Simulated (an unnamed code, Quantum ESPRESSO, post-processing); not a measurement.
# Gate doping of 1T-CdF2, 1 layer, part 6 of 8

Aim: where the induced charge goes and how the bands change when 1T-CdF2, 1 layer is doped by a gate.

Quantum ESPRESSO 7.5; plane-wave DFT, PBE, GBRV ultrasoft pseudopotentials; geometry by the unnamed code with PAW datasets.

So far. Step 8 (Density by pp.x): The density integrates to 25.987 electrons, as the 25.99 of the input ask. Step 14 (Band structure: charge 0.0385 e against a gate): Along this path the valence top lies at Γ and the conduction bottom at Γ. The valence levels at Γ and M lie only 0.02 eV apart, so strain, functional or spin-orbit coupling can change their order.

## 19. Band structure: charge 0.0771 e against a gate

The input, g3.bands.in:

```
&control
  prefix = 'g3.bands'
  outdir = './out'
  pseudo_dir = './pseudo'
  calculation = 'bands'
  tefield = .true.
  dipfield = .true.
  gate = .true.
/
&system
  ibrav = 0
  nat = 3
  ntyp = 2
  ecutwfc = 40
  ecutrho = 200
  occupations = 'smearing'
  smearing = 'fd'
  degauss = 0.004
  edir = 3
  emaxpos = 0.226352
  eopreg = 0.01
  eamp = 0.0
  zgate = 0.238352
  block = .true.
  block_1 = 0.156161
  block_2 = 0.320542
  block_height = 2.0
  tot_charge = 0.0771
  nbnd = 19
/
&electrons
  conv_thr = 1e-07
  mixing_beta = 0.4
  electron_maxstep = 120
  mixing_mode = 'local-TF'
/
ATOMIC_SPECIES
  F   18.9984  f_pbe_v1.4.uspp.F.UPF
  Cd  112.4140  cd_pbe_v1.uspp.F.UPF
CELL_PARAMETERS angstrom
  3.54880963174863 0.00000000000000 0.00000000000000
  -1.77440481587431 3.07335929428921 0.00000000000000
  0.00000000000000 0.00000000000000 24.33380789530000
ATOMIC_POSITIONS crystal
  F   0.666666666667 0.333333333333 0.459002543664
  Cd  -0.000000000000 -0.000000000000 0.499999418800
  F   0.333333333333 0.666666666667 0.540998037536
K_POINTS crystal_b
4
  0.0000000000 0.0000000000 0.0000000000 14
  0.5000000000 0.0000000000 0.0000000000 14
  0.3333333333 0.3333333333 0.0000000000 14
  0.0000000000 0.0000000000 0.0000000000 1
```

On the command line:

```console
$ cp -r out/g3.save out/g3.bands.save
$ cp out/g3.xml out/g3.bands.xml
$ OMP_NUM_THREADS=1 mpirun -n 4 pw.x -nk 4 -in g3.bands.in > g3.bands.out
```

The program printed:

```text
[banner, memory and clock lines left out]
Program PWSCF v.7.5 starts
[citation notice left out]

[...]
Message from routine setup:
[...]
bravais-lattice index     =            0
     lattice parameter (alat)  =       6.7063  a.u.
     unit-cell volume          =    1791.0294 (a.u.)^3
     number of atoms/cell      =            3
     number of atomic types    =            2
     number of electrons       =        25.92
     number of Kohn-Sham states=           19
     kinetic-energy cutoff     =      40.0000  Ry
     charge density cutoff     =     200.0000  Ry
     Exchange-correlation= SLA  PW   PBE  PBE
                           (   1   4   3   4   0   0   0)

[...]
PseudoPot. # 1 for F  read from file:
     ./pseudo/f_pbe_v1.4.uspp.F.UPF
     Pseudo is Ultrasoft, Zval =  7.0
     Generated by new atomic code, or converted to UPF format
     Using radial grid of  799 points,  4 beta functions with:
                l(1) =   0
                l(2) =   0
                l(3) =   1
                l(4) =   1
     Q(r) pseudized with  8 coefficients,  rinner =    0.950   0.950   0.950

     PseudoPot. # 2 for Cd read from file:
     ./pseudo/cd_pbe_v1.uspp.F.UPF
     Pseudo is Ultrasoft + core correction, Zval = 12.0
     Generated by new atomic code, or converted to UPF format
     Using radial grid of  889 points,  6 beta functions with:
                l(1) =   0
                l(2) =   0
                l(3) =   1
                l(4) =   1
                l(5) =   2
                l(6) =   2
     Q(r) pseudized with  6 coefficients,  rinner =    1.000   1.000   1.000
                                                       1.000   1.000

     atomic species   valence    mass     pseudopotential
     F                 7.00    18.99840     F ( 1.00)
     Cd               12.00   112.41400     Cd( 1.00)

      6 Sym. Ops. (no inversion) found

                                    s                        frac. trans.

      isym =  1     identity

 cryst.   s( 1) = (     1          0          0      )
                  (     0          1          0      )
                  (     0          0          1      )

 cart.    s( 1) = (  1.0000000  0.0000000  0.0000000 )
                  (  0.0000000  1.0000000  0.0000000 )
                  (  0.0000000  0.0000000  1.0000000 )

      isym =  2     120 deg rotation - cryst. axis [0,0,1]

 cryst.   s( 2) = (     0          1          0      )
                  (    -1         -1          0      )
                  (     0          0          1      )

 cart.    s( 2) = ( -0.5000000 -0.8660254  0.0000000 )
                  (  0.8660254 -0.5000000  0.0000000 )
                  (  0.0000000  0.0000000  1.0000000 )

      isym =  3     120 deg rotation - cryst. axis [0,0,-1]

 cryst.   s( 3) = (    -1         -1          0      )
                  (     1          0          0      )
                  (     0          0          1      )

 cart.    s( 3) = ( -0.5000000  0.8660254  0.0000000 )
                  ( -0.8660254 -0.5000000  0.0000000 )
                  (  0.0000000  0.0000000  1.0000000 )

      isym =  4     inv. 180 deg rotation - cart. axis [1,0,0]

 cryst.   s( 4) = (    -1          0          0      )
                  (     1          1          0      )
                  (     0          0          1      )

 cart.    s( 4) = ( -1.0000000  0.0000000  0.0000000 )
                  (  0.0000000  1.0000000  0.0000000 )
                  (  0.0000000  0.0000000  1.0000000 )

      isym =  5     inv. 180 deg rotation - cryst. axis [0,1,0]

 cryst.   s( 5) = (     1          1          0      )
                  (     0         -1          0      )
                  (     0          0          1      )

 cart.    s( 5) = (  0.5000000  0.8660254  0.0000000 )
                  (  0.8660254 -0.5000000  0.0000000 )
                  (  0.0000000  0.0000000  1.0000000 )

      isym =  6     inv. 180 deg rotation - cryst. axis [1,1,0]

 cryst.   s( 6) = (     0         -1          0      )
                  (    -1          0          0      )
                  (     0          0          1      )

 cart.    s( 6) = (  0.5000000 -0.8660254  0.0000000 )
                  ( -0.8660254 -0.5000000  0.0000000 )
                  (  0.0000000  0.0000000  1.0000000 )

[...]
number of k points=    43  Fermi-Dirac smearing, width (Ry)=  0.0040
[...]
Dense  grid:    85215 G-vectors     FFT dimensions: (  32,  32, 216)

     Smooth grid:    61415 G-vectors     FFT dimensions: (  27,  27, 192)

     Adding charged plate to compensate the charge of the system - add_gatefield
     see PRB 89, 245406 (2014), works only for 2D systems perpendicular to z
                                i.e. 3rd lattice vector is (0,0,c)

        prefactor of the potential in [Ha a.u.]:     0.012438
               position of the gate within cell:     0.23835
         ion-gate + gate-gate contribution to the total energy:     5.733357
                         gate-gate contribution:     0.007349

        Adding potential to prevent charge spilling into region of the gate
        Potential is linearly increased and decreased within the first/last eopreg of block_size
        block_size =  0.16438 in units of unit cell length
        block_height =  2.00000 in Ry

     Check: negative core charge=   -0.000001

     The potential is recalculated from file :
     ./out/g3.bands.save/charge-density

     negative rho (up, down):  2.246E-02 0.000E+00

     Adding external electric field

     Computed dipole along edir(3) :
        Elec. dipole         -1.9337 Ry au,         -4.9151 Debye
        Ion. dipole          -1.9285 Ry au,         -4.9016 Debye
        Dipole                0.7542 Ry au,          1.9169 Debye
        Dipole field          0.0053 Ry au,

        Potential amp.       -0.4818 Ry
        Total length         45.5244 bohr

     Starting wfcs are   17 randomized atomic wfcs +    2 random wfcs

     Band Structure Calculation
     Davidson diagonalization with overlap

     Computing kpt #:     1  of    11 on this pool

     Computing kpt #:     2  of    11 on this pool

     Computing kpt #:     3  of    11 on this pool

     Computing kpt #:     4  of    11 on this pool

     Computing kpt #:     5  of    11 on this pool

     Computing kpt #:     6  of    11 on this pool

     Computing kpt #:     7  of    11 on this pool

     Computing kpt #:     8  of    11 on this pool

     Computing kpt #:     9  of    11 on this pool

     Computing kpt #:    10  of    11 on this pool

     Computing kpt #:    11  of    11 on this pool

     ethr =  3.86E-10,  avg # of iterations = 71.1

     End of band structure calculation

          k = 0.0000 0.0000 0.0000 (  7665 PWs)   bands (ev):

   -27.6785 -27.1371 -12.9039 -12.9039 -12.4661 -11.9240 -11.9240  -8.9907
    -8.6349  -8.6349  -8.1917  -7.4341  -7.4341  -3.5171   0.0818   0.8615
     1.3429   2.0836   3.1160

          k = 0.0357 0.0206 0.0000 (  7677 PWs)   bands (ev):

   -27.6762 -27.1379 -12.8979 -12.8964 -12.4611 -11.9282 -11.9259  -9.0239
    -8.6387  -8.6256  -8.1851  -7.4517  -7.4374  -3.4814   0.1067   0.8824
     1.3641   2.1042   3.1354

[...]
```

Numbers from this step:

- valence top, on the run's zero: -7.434 eV
- conduction bottom, on the run's zero: -3.517 eV
- gap by band count: 3.917 eV

Band numbers count within the set of bands kept for display. The electronic bands at the labelled points (eV, zero at the Fermi level; v1 is the highest filled band, c1 the lowest empty one):

```tsv
point	v4	v3	v2	v1	c1
Γ	-1.29	-0.85	-0.09	-0.09	3.82
halfway	-1.50	-0.81	-0.52	-0.16	5.27
M	-2.01	-1.11	-0.35	-0.12	7.27
halfway	-1.89	-1.24	-0.36	-0.24	7.45
K	-1.84	-1.56	-0.39	-0.29	7.69
halfway	-1.50	-0.87	-0.50	-0.24	5.67
Γ	-1.29	-0.85	-0.09	-0.09	3.82
```

Along this path the valence top lies at Γ and the conduction bottom at Γ. The valence levels at Γ and M lie only 0.02 eV apart, so strain, functional or spin-orbit coupling can change their order.

## 20. Induced charge

The planar mean oscillates, so the rows of the table below give means over windows of 1 Å about each position, cut where the curve ends. Its maxima inside the range that stand out by 2 % of the span (Å: e/Å³): 10.9: -0.00281, 12.1: -3.5e-4, 12.8: 3.1e-4. Its minima: 10.6: -0.00404, 11.3: -0.00461, 12.4: -7.8e-4, 13.2: -0.00159.

The planar mean by z; means over each step:

```tsv
z (Å)	planar mean (e/Å³)
6	-2.4e-8
7	-6.0e-7
8	-1.1e-5
9	-1.9e-4
10	-0.00191
11	-0.00368
12	-7.6e-4
13	-4.7e-4
14	-5.0e-5
15	2.3e-6
16	2.7e-7
```

The running integral, electrons below z by z:

```tsv
z (Å)	running integral, electrons below z (e/Å²)
7	-1.4e-7
8	-3.2e-6
9	-5.8e-5
10	-8.2e-4
11	-0.00407
12	-0.00631
13	-0.00658
14	-0.00707
15	-0.00707
16	-0.00707
17	-0.00707
18	-0.00707
19	-0.00707
20	-0.00707
21	-0.00707
22	-0.00707
23	-0.00707
24	-0.00707
```

## 21. Projected density of states

projwfc.x splits the states by atom and orbital; the spilling says how much the atomic basis misses.

The input, pdos.in:

```
&projwfc
  prefix = 'g3'
  outdir = './out'
  filpdos = 'pdos'
  Emin = -10.341
  Emax = -4.341
  DeltaE = 0.04
  ngauss = 0
  degauss = 0.005
/
```

On the command line:

```console
$ OMP_NUM_THREADS=1 mpirun -n 4 projwfc.x -in pdos.in > pdos.out
```

The program printed:

```text
[banner, memory and clock lines left out]
Program PROJWFC v.7.5 starts

          URL

     ./out/g3.save/

     IMPORTANT: XC functional enforced from input :
     Exchange-correlation= PBE
                           (   1   4   3   4   0   0   0)
     Any further DFT definition will be discarded
     Please, verify this is what you really want

     Adding charged plate to compensate the charge of the system - add_gatefield
     see PRB 89, 245406 (2014), works only for 2D systems perpendicular to z
                                i.e. 3rd lattice vector is (0,0,c)

        prefactor of the potential in [Ha a.u.]:     0.012438
               position of the gate within cell:     0.23835
         ion-gate + gate-gate contribution to the total energy:     5.733357
                         gate-gate contribution:     0.007349

        Adding potential to prevent charge spilling into region of the gate
        Potential is linearly increased and decreased within the first/last eopreg of block_size
        block_size =  0.16438 in units of unit cell length
        block_height =  2.00000 in Ry

     Check: negative core charge=   -0.000001

     negative rho (up, down):  2.246E-02 0.000E+00

     Adding external electric field

     Computed dipole along edir(3) :
        Dipole                0.7542 Ry au,          1.9169 Debye
        Dipole field          0.0053 Ry au,

        Potential amp.       -0.4818 Ry
        Total length         45.5244 bohr

     Gaussian broadening (read from input): ngauss,degauss=   0    0.005000

     Calling projwave ....
     one sub-group per band group will be used

     linear algebra parallelized on   4 procs

  Problem Sizes
  natomwfc =           17
  nx       =            9
  nbnd     =           19
  nkstot   =           19
  npwx     =         1977
  nkb      =           34

     Atomic states used for projection
     (read from pseudopotential files):

     state #   1: atom   1 (F  ), wfc  1 (l=0 m= 1)
     state #   2: atom   1 (F  ), wfc  2 (l=1 m= 1)
     state #   3: atom   1 (F  ), wfc  2 (l=1 m= 2)
     state #   4: atom   1 (F  ), wfc  2 (l=1 m= 3)
     state #   5: atom   2 (Cd ), wfc  1 (l=2 m= 1)
     state #   6: atom   2 (Cd ), wfc  1 (l=2 m= 2)
     state #   7: atom   2 (Cd ), wfc  1 (l=2 m= 3)
     state #   8: atom   2 (Cd ), wfc  1 (l=2 m= 4)
     state #   9: atom   2 (Cd ), wfc  1 (l=2 m= 5)
     state #  10: atom   2 (Cd ), wfc  2 (l=0 m= 1)
     state #  11: atom   2 (Cd ), wfc  3 (l=1 m= 1)
     state #  12: atom   2 (Cd ), wfc  3 (l=1 m= 2)
     state #  13: atom   2 (Cd ), wfc  3 (l=1 m= 3)
     state #  14: atom   3 (F  ), wfc  1 (l=0 m= 1)
     state #  15: atom   3 (F  ), wfc  2 (l=1 m= 1)
     state #  16: atom   3 (F  ), wfc  2 (l=1 m= 2)
     state #  17: atom   3 (F  ), wfc  2 (l=1 m= 3)

[... projections of each state ...]
Lowdin Charges:

     Atom #   1: total charge =   7.3849, s =  1.8582,
     Atom #   1: total charge =   7.3849, p =  5.5267, pz=  1.9014, px=  1.8126, py=  1.8126,
     Atom #   1: total charge =   7.3849, d =  0.0000, dz2=  0.0000, dxz=  0.0000, dyz=  0.0000, dx2-y2=  0.0000, dxy=  0.0000,
     Atom #   2: total charge =  11.0828, s =  0.4184,
     Atom #   2: total charge =  11.0828, p =  0.6909, pz=  0.1832, px=  0.2538, py=  0.2538,
     Atom #   2: total charge =  11.0828, d =  9.9735, dz2=  1.9963, dxz=  1.9946, dyz=  1.9946, dx2-y2=  1.9940, dxy=  1.9940,
     Atom #   3: total charge =   7.4139, s =  1.8573,
     Atom #   3: total charge =   7.4139, p =  5.5566, pz=  1.9160, px=  1.8203, py=  1.8203,
     Atom #   3: total charge =   7.4139, d =  0.0000, dz2=  0.0000, dxz=  0.0000, dyz=  0.0000, dx2-y2=  0.0000, dxy=  0.0000,
     Spilling Parameter:   0.0016
```

Numbers from this step:

| Item | Value |
| --- | --- |
| spilling of the projection | 0.0016 |

The density of states has structure finer than the step of the table below, so its rows give means over 0.25 eV, whole bins alone (the curve runs from -3.00 to 3.04 eV). Peaks (eV: height): -2.680: 4.22, -2.280: 3.35, -1.840: 7.67, -1.360: 4.81, -0.800: 3.78, -0.400: 10.4, -0.200: 10.6.

Gaussian width 0.005 Ry. Table of density of states by energy, zero at the Fermi level; means over each step:

```tsv
energy (eV)	density of states (states/eV a cell)
-2.75	2.95
-2.50	2.12
-2.25	2.50
-2.00	5.26
-1.75	5.05
-1.50	3.57
-1.25	3.99
-1.00	3.12
-0.75	2.33
-0.50	5.53
-0.25	9.08
0.00	1.37
0.25	0
```

Projected DOS an atom over height of the atomic layer and energy from the Fermi level. Columns are the atomic layers from the bottom up.

Ten even steps from '0' (0.00 states/eV) to '9' (4.42 states/eV), each cell a mean:
```
000
000
000
000
000
000
000
000
000
000
000
624
926
201
303
304
304
415
314
111
123
112
```
Columns: height of the atomic layer (Å) from 11.2 to 13.2; rows upwards: energy from the Fermi level (eV) from -3.00 to 3.04.

The atomic orbitals miss 0.2 % of the occupied states; for empty states the projections can miss much more.

On so few k points the sharp peaks and dips of the DOS are largely sampling.

(Continued in part 7 of 8.)

[Logs are printed without paths, hosts, clocks, repeated set-up lines and the standing remarks that a program may print on its own settings, such as how far it seeks lower states.]

[Hosts, paths, dates, database ids (printed as entryN), source tags and the programs' standing remarks are cut or masked in the printed files.]

[Maps of the electrostatic potential energy from the unnamed code leave out the sawtooth potential of an applied field or a dipole correction, so their vacuum need not be flat; planar profiles and work functions include it.]
